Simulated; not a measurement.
# ZrSe2 monolayer (2H): modes against biaxial strain in the plane of the sheet, part 2 of 3

Aim: how do the optical modes of ZrSe2 monolayer (2H) shift and split under this strain?

DFT LDA, scalar-relativistic, plane waves, PAW; PAW set soft_1.

So far: The starting structure; Bringing the structure to rest.

### 3. Tight relaxation

Phonons need small forces and stress, so the relaxation is finished with tight tolerances on 9×9×1 k points.

input.yaml

```yaml
crystal:
  lattice:
    - [3.6127536101, 0.0, 0.0]
    - [-1.8063768051, 3.128736404, 0.0]
    - [0.0, 0.0, 30.46]
  atoms:
    - { symbol: Zr, position: [0.3333333333, 0.6666666667, 0.3282994091] }
    - { symbol: Se, position: [0.6666666667, 0.3333333333, 0.3832209856] }
    - { symbol: Se, position: [0.6666666667, 0.3333333333, 0.2733778326] }
  periodic: [true, true, false]
kpoints:
  mp_grid: { grid: [9, 9, 1] }
hamiltonian:
  xc: lda
  pseudopotentials: { kind: paw, paw: { folder: soft_1 }, xc_functional: pbe }
scf:
  occupations: { method: fixed }
output:
  forces: true
  stress: true
  eigenvalues: true
relax:
  adjacent_minimum: "off"
  f_tol: 0.001
  max_steps: 60
  cell: { stress_2d_tol: 0.002 }
```

Started as:

```console
> dft run input.yaml --threads 4 --pin off --max-ram 16384MiB --backend cpu --events-out ev --progress --plain --runs-dir out
```

Numbers of over 12 decimals in the logs are rounded to 6 here.

Log:

```text
[...]
Crystal: 3 atoms, lattice volume = 344.300 Å³
Basis set: ecut = 420 eV, 6629 PW (Γ)
Bands: 27, of which v1, the nominal top of the filled ones, is band 22 counted from 1 (21 counted from 0)
Symmetry: 12 space group operations
[...]
k-points: 12 of 81 (time reversal used)
[...]
--- Relaxed structure (4 steps of the walk, 3 accepted, 1 SCFs on fresh bases) ---
[...]
cell:  # Å, volume = 344.3622 Å³
    - [3.613079, 2.8870123178586552e-11, 0.0]
    - [-1.806540, 3.129018, 0.0]
    - [0.0, 0.0, 30.46]
  atoms:
    - { symbol: Zr, position: [0.333333, 0.666667, 0.3282994091] }
    - { symbol: Se, position: [0.666667, 0.333333, 0.383211] }
    - { symbol: Se, position: [0.666667, 0.333333, 0.273388] }
[key lines of the parts left out:]
SCF converged after 7 iterations
Free energy (F): -14847.461413 eV
Fermi energy:    -6.473606 eV
P = ½ c Tr σ = 0.0001 N/m
```

It took 18 s on 4 threads of Arm Neoverse V1, shared host; peak memory 0.67 GiB.

Little changed from the start: no atom moved by 0.005 Å and no cell edge by 0.1 %.

Numbers from this step:

```
gap on the k-mesh : 0.6966 eV
```

The largest force component left is 0.0068 meV/Å, within the tolerances set.

### 4. Zone-centre response at rest

Phonons follow from the second derivative of the energy, found here by linear response.

The modes at rest are the reference of the series.

input.yaml, the sections that differ from step 3:

```yaml
crystal:
  lattice:
    - [3.6130792839, 0.0, 0.0]
    - [-1.806539642, 3.1290184457, 0.0]
    - [0.0, 0.0, 30.46]
  atoms:
    - { symbol: Zr, position: [0.3333333333, 0.6666666667, 0.3282994091] }
    - { symbol: Se, position: [0.6666666667, 0.3333333333, 0.3832112574] }
    - { symbol: Se, position: [0.6666666667, 0.3333333333, 0.2733875608] }
  periodic: [true, true, false]
output:
  eigenvalues: true
phonons:
  method: dfpt
# kpoints, hamiltonian, scf: as in step 3
# relax: removed
```

Log:

```text
Warning: crystal.symmetry: narrowed to the stabiliser of the run's FFT grids — unitary ops 12 → 6. A phonons.method: dfpt run fills in the rows of the dynamical matrix that it does not solve by its symmetry operations, which is exact only for operations that map its FFT grids onto themselves: filled in by any other, the frequencies could depend on the order in which like atoms are typed, or, by more than the grids' own error, on where the crystal sits among the grids' points. Excluded: 6 operations. The run can therefore solve more perturbations, solve them on more k-points, or both, and cost more. [rest of the remark cut]
[...]
Crystal: 3 atoms, lattice volume = 344.362 Å³
Basis set: ecut = 420 eV, 6629 PW (Γ), exchange–correlation on 50×50×432 points (8 copies of the dense FFT grid, shifted against one another)
Bands: 27, of which v1, the nominal top of the filled ones, is band 22 counted from 1 (21 counted from 0)
Symmetry: 12 space group operations
k-points: 25 of 81 (irreducible under 2 space group operations, time reversal used)
[...]
SCF iter   1: F=—  HF=-14848.035487 eV  |F-HF|=—  |Δ(HF+E_count)|=         —  Δρ=1.77e-2  dr2=1.66e0  ethr=3.10e-3  ⟨swp⟩=7.3  Hψ=3121  notcnv=0  defer=62
[...]
SCF iter  11: F=-14847.461401 eV  HF=-14847.461401 eV  |F-HF|=1.09e-11  |Δ(HF+E_count)|=   1.82e-9  Δρ=6.25e-8  dr2=1.78e-11  ethr=1.00e-12  ⟨swp⟩=22.0  Hψ=6934  notcnv=0
SCF 1 converged in 11 iterations: F = -14847.461401 eV  dr2 = 1.78e-11
[...]
DFPT response loops at Γ: preconditioner auto → none (the input reference at scf.mixing.eps_inf says where Resta's filter doesn't serve); β = 0.50; Broyden in place of MSR1
SCF converged after 11 iterations
Free energy (F): -14847.461401 eV
[...]
Internal energy: -14847.461401 eV  (E = F + TS)
E sigma→0 (E₀):  -14847.461401 eV
Fermi energy:    -6.473628 eV
[...]
--- Band table (eV; the first three rows and the last of 25) ---
  k-point 0: bands = [... 18 lower, -7.6781, -6.9916, -6.7006, -6.7006, -4.5586, -2.7222, -2.7222, -2.6093, ... 1 higher]
  k-point 1: bands = [... 18 lower, -7.5626, -7.4795, -6.9332, -6.5479, -4.7450, -2.8865, -2.8765, -2.7222, ... 1 higher]
  k-point 2: bands = [... 18 lower, -8.2497, -7.4097, -7.2761, -6.6862, -5.3163, -2.9272, -2.8977, -2.7161, ... 1 higher]
  k-point 24: bands = [... 18 lower, -9.0527, -8.1943, -7.8077, -6.7649, -5.5780, -2.9344, -2.5022, -2.2405, ... 1 higher]
--- Phonons (Γ-DFPT): 6 representative perturbations + reference, on 25 of 81 k-points (Σ response iterations 31) ---
  ASR residual: 1.200e-4 → 0.000e0 eV/Å²; symmetrization residual: 4.064e-5 eV/Å²
  The last average, over the group as it would stand without the narrowing to the FFT grids, took up to 3.644e-6 eV/Å² of the zone centre's force constants
  ASR residual per site (eV/Å²): 1.20e-4 9.84e-5 1.13e-4
  Γ frequencies (cm⁻¹): 0.00 0.00 0.00 64.17 64.17 191.96 191.96 217.26 259.51
  non-analytic LO–TO correction: not included (Born effective charges unavailable; polar crystals: no LO–TO splitting at Γ)
```

Elapsed: 65 s, on 4 threads; peak memory 1.2 GiB.

In the SCF lines HF is the Harris–Foulkes energy and dr2 the Hartree energy of the density residual, in eV; the loop may stop once dr2 is under the threshold and the program's other checks hold. Hψ counts applications of the Hamiltonian.

This step gave:

- sum-rule residual before enforcement: 1.20e-4 eV/Å²
- point group: -6m2
- highest optical mode at the zone centre (no LO-TO term): 259.5 cm⁻¹
- lowest optical zone-centre mode: 64.17 cm⁻¹

Without the LO-TO term. Patterns of degenerate modes are one choice out of their space. The modes at Γ (shares of kinetic energy by element, %):

```csv
mode,frequency (cm⁻¹),symmetry,Zr %,Se %
1,0.0,acoustic,37,63
2,0.0,acoustic,37,63
3,0.0,acoustic,37,63
4,64.2,E'',0,100
5,64.2,E'',0,100
6,192.0,E',63,37
7,192.0,E',63,37
8,217.3,A1',0,100
9,259.5,A2'',63,37
```

Displacements in mode 4 (64.2 cm⁻¹), the largest set to 1:
```
Zr1  0.00  0.00  0.00
Se2  0.04  1.00  0.00
Se3 -0.04 -1.00  0.00
```

Displacements in mode 7 (192.0 cm⁻¹), the largest set to 1:
```
Zr1  0.00  1.00  0.00
Se2  0.00 -0.58  0.00
Se3  0.00 -0.58  0.00
```

Before it was imposed, the acoustic sum rule was missed by 1.2e-4 eV/Å². Small misses are needed for a sound result but don't prove that mesh and cutoff are converged. The lowest optical mode is real, 64.2 cm⁻¹.

### 5. A member of the series: biaxial strain of +5 % in the plane of the sheet

The cell takes a biaxial strain of +5 % in the plane of the sheet. The cell is held, and the atoms relax in it.

input.yaml, the sections that differ from step 4:

```yaml
crystal:
  lattice:
    - [3.7937332481, 0.0, 0.0]
    - [-1.896866624, 3.285469368, 0.0]
    - [0.0, 0.0, 30.46]
  atoms:
    - { symbol: Zr, position: [0.3333333333, 0.6666666667, 0.3282994091] }
    - { symbol: Se, position: [0.6666666667, 0.3333333333, 0.3819386407] }
    - { symbol: Se, position: [0.6666666667, 0.3333333333, 0.2746601775] }
  periodic: [true, true, false]
scf:
  occupations: { method: gaussian, width: 0.02 }
output:
  forces: true
  stress: true
  eigenvalues: true
relax:
  adjacent_minimum: "off"
  f_tol: 0.001
  max_steps: 60
# kpoints, hamiltonian: as in step 4
# phonons: removed
```

Log:

```text
[...]
--- Relaxed structure (4 steps of the walk, 3 accepted, 0 SCFs on fresh bases) ---
  F+E_penalty+E_count = -14847.28753754 eV   max|allowed force component| = 1.166e-5 eV/Å
  cell:  # Å, volume = 379.6594 Å³
    - [3.793733, -2.8867487030002858e-11, 0.0]
    - [-1.896867, 3.285469, 0.0]
    - [0.0, 0.0, 30.46]
  atoms:
    - { symbol: Zr, position: [0.333333, 0.666667, 0.3282994091] }
    - { symbol: Se, position: [0.666667, 0.333333, 0.381647] }
    - { symbol: Se, position: [0.666667, 0.333333, 0.274951] }
[key lines of the parts left out:]
SCF converged after 5 iterations
Free energy (F): -14847.287538 eV
Fermi energy:    -6.133317 eV
P = ½ c Tr σ = -4.4958 N/m
```

The job ended after 13 s (4 threads; peak memory 0.67 GiB).

Relaxation path:

```csv
step,energy less that of the first step (eV),largest force component (eV/Å)
1,0.0000,0.1139
2,0.0062,0.3108
3,-0.0010,0.0041
4,-0.0010,0.0000
```

Relaxation step 2 was tried and not accepted.

The run keeps the 12 symmetry operations that it works with, so distortions that break them were not tested.

The relaxed structure:

```cif
data_structure
_symmetry_space_group_name_H-M 'P 1'
_symmetry_Int_Tables_number 1
_cell_length_a 3.7937
_cell_length_b 3.7937
_cell_length_c 30.4600
_cell_angle_alpha 90.000
_cell_angle_beta 90.000
_cell_angle_gamma 120.000
_cell_volume 379.66
loop_
_atom_site_label
_atom_site_type_symbol
_atom_site_fract_x
_atom_site_fract_y
_atom_site_fract_z
_atom_site_occupancy
Zr1 Zr 0.33333 0.66667 0.32830 1
Se2 Se 0.66667 0.33333 0.38165 1
Se3 Se 0.66667 0.33333 0.27495 1
```

This step gave:

- gap on the k-mesh: 0.6418 eV
- area per atom: 4.155 Å²

The largest force component left is 0.012 meV/Å.

### 6. Zone-centre modes of the member: biaxial strain of +5 % in the plane of the sheet

The zone-centre modes follow for biaxial strain of +5 % in the plane of the sheet.

input.yaml, the sections that differ from step 5:

```yaml
crystal:
  lattice:
    - [3.7937332481, 0.0, 0.0]
    - [-1.896866624, 3.285469368, 0.0]
    - [0.0, 0.0, 30.46]
  atoms:
    - { symbol: Zr, position: [0.3333333333, 0.6666666667, 0.3282994091] }
    - { symbol: Se, position: [0.6666666667, 0.3333333333, 0.3816474227] }
    - { symbol: Se, position: [0.6666666667, 0.3333333333, 0.2749513955] }
  periodic: [true, true, false]
scf:
  occupations: { method: fixed }
output:
  eigenvalues: true
phonons:
  method: dfpt
# kpoints, hamiltonian: as in step 5
# relax: removed
```

Log:

```text
[...]
Crystal: 3 atoms, lattice volume = 379.659 Å³
Basis set: ecut = 420 eV, 7445 PW (Γ), exchange–correlation on 54×54×432 points (8 copies of the dense FFT grid, shifted against one another)
Bands: 27, of which v1, the nominal top of the filled ones, is band 22 counted from 1 (21 counted from 0)
Symmetry: 12 space group operations
k-points: 25 of 81 (irreducible under 2 space group operations, time reversal used)
[...]
SCF iter   1: F=—  HF=-14847.927355 eV  |F-HF|=—  |Δ(HF+E_count)|=         —  Δρ=1.83e-2  dr2=2.13e0  ethr=3.10e-3  ⟨swp⟩=6.9  Hψ=3017  notcnv=0  defer=68
[...]
SCF iter  12: F=-14847.287521 eV  HF=-14847.287521 eV  |F-HF|=3.64e-11  |Δ(HF+E_count)|=  5.68e-10  Δρ=2.83e-8  dr2=2.21e-12  ethr=1.00e-12  ⟨swp⟩=23.9  Hψ=6171  notcnv=0
SCF 1 converged in 12 iterations: F = -14847.287521 eV  dr2 = 2.21e-12
[...]
SCF converged after 12 iterations
Free energy (F): -14847.287521 eV
[...]
Internal energy: -14847.287521 eV  (E = F + TS)
E sigma→0 (E₀):  -14847.287521 eV
Fermi energy:    -6.454243 eV
[...]
--- Band table (eV; the first three rows and the last of 25) ---
  k-point 0: bands = [... 18 lower, -8.1051, -7.1304, -7.1304, -6.7094, -4.5065, -3.2200, -3.2200, -2.9637, ... 1 higher]
  k-point 1: bands = [... 18 lower, -8.0071, -7.5624, -7.3193, -6.5253, -4.7602, -3.3710, -3.0765, -3.0753, ... 1 higher]
  k-point 2: bands = [... 18 lower, -8.2398, -7.7560, -7.7154, -6.5548, -5.3544, -3.2899, -3.2263, -3.0837, ... 1 higher]
  k-point 24: bands = [... 18 lower, -9.1534, -8.1646, -8.0335, -6.6692, -5.7465, -3.3414, -3.1711, -2.7535, ... 1 higher]
[...]
ASR residual: 5.264e-5 → 0.000e0 eV/Å²; symmetrization residual: 2.757e-5 eV/Å²
[...]
ASR residual per site (eV/Å²): 5.26e-5 3.60e-5 1.45e-5
  Γ frequencies (cm⁻¹): -27.93 -27.93 0.00 0.00 0.00 185.93 185.93 211.30 224.70
[...]
```

It took 61 s on 4 threads; peak memory 1.3 GiB.

Numbers from this step:

```yaml
sum_rule_residual_before_enforcement: 5.26e-5 eV/Å²
highest_optical_mode_at_the_zone_centre_no_lo_to_term: 224.7 cm⁻¹
lowest_optical_zone_centre_mode: -27.93 cm⁻¹
```

Without the LO-TO term. Patterns of degenerate modes are one choice out of their space. The modes at Γ (shares of kinetic energy by element, %) (negative means imaginary):

```csv
mode,frequency (cm⁻¹),symmetry,Zr %,Se %
1,-27.9,E'',0,100
2,-27.9,E'',0,100
3,0.0,acoustic,37,63
4,0.0,acoustic,37,63
5,0.0,acoustic,37,63
6,185.9,E',63,37
7,185.9,E',63,37
8,211.3,A1',0,100
9,224.7,A2'',63,37
```

Displacements in mode 1 (-27.9 cm⁻¹), the largest set to 1:
```
Zr1  0.00  0.00  0.00
Se2  0.59 -1.00  0.00
Se3 -0.59  1.00  0.00
```

Displacements in mode 8 (211.3 cm⁻¹), the largest set to 1:
```
Zr1  0.00  0.00  0.00
Se2  0.00  0.00  1.00
Se3  0.00  0.00 -1.00
```

The lowest optical mode is imaginary, 27.9i cm⁻¹, so the energy falls along it, and the highest lies at 224.7 cm⁻¹.

Between step 4 and this run (strain 5 %) the value for the highest optical mode at the zone centre (no LO-TO term) moves from 260 cm⁻¹ to 225 cm⁻¹ (-13 %).

### 7. Relaxation of a member: biaxial strain of -3 % in the plane of the sheet

The cell takes a biaxial strain of -3 % in the plane of the sheet. The cell is held, and the atoms relax in it.

input.yaml, the sections that differ from step 6:

```yaml
crystal:
  lattice:
    - [3.5046869054, 0.0, 0.0]
    - [-1.7523434527, 3.0351478923, 0.0]
    - [0.0, 0.0, 30.46]
  atoms:
    - { symbol: Zr, position: [0.3333333333, 0.6666666667, 0.3282994091] }
    - { symbol: Se, position: [0.6666666667, 0.3333333333, 0.3839054778] }
    - { symbol: Se, position: [0.6666666667, 0.3333333333, 0.2726933404] }
  periodic: [true, true, false]
scf:
  occupations: { method: gaussian, width: 0.02 }
output:
  forces: true
  stress: true
  eigenvalues: true
relax:
  adjacent_minimum: "off"
  f_tol: 0.001
  max_steps: 60
# kpoints, hamiltonian: as in step 6
# phonons: removed
```

Log:

```text
[...]
Crystal: 3 atoms, lattice volume = 324.010 Å³
Basis set: ecut = 420 eV, 6299 PW (Γ)
Bands: 27, of which v1, the nominal top of the filled ones, is band 22 counted from 1 (21 counted from 0)
Symmetry: 12 space group operations
[...]
k-points: 12 of 81 (time reversal used)
[...]
--- Relaxed structure (5 steps of the walk, 4 accepted, 0 SCFs on fresh bases) ---
  F+E_penalty+E_count = -14847.38937226 eV   max|allowed force component| = 3.086e-5 eV/Å
  cell:  # Å, volume = 324.0104 Å³
    - [3.504687, 0.0, 0.0]
    - [-1.752343, 3.035148, 0.0]
    - [0.0, 0.0, 30.46]
  atoms:
    - { symbol: Zr, position: [0.333333, 0.666667, 0.3282994091] }
    - { symbol: Se, position: [0.666667, 0.333333, 0.384266] }
    - { symbol: Se, position: [0.666667, 0.333333, 0.272333] }
[key lines of the parts left out:]
SCF converged after 5 iterations
Free energy (F): -14847.389372 eV
Fermi energy:    -6.049126 eV
P = ½ c Tr σ = 3.6047 N/m
```

Wall time 14 s (4 threads); peak memory 0.61 GiB.

(Part 2 of 3 ends here.)

[Logs are printed without paths, hosts, clocks, repeated set-up lines and the standing remarks that a program may print on its own settings, such as how far it seeks lower states.]

[Hosts, paths, dates, database ids (printed as entryN), source tags and the programs' standing remarks are cut or masked in the printed files.]
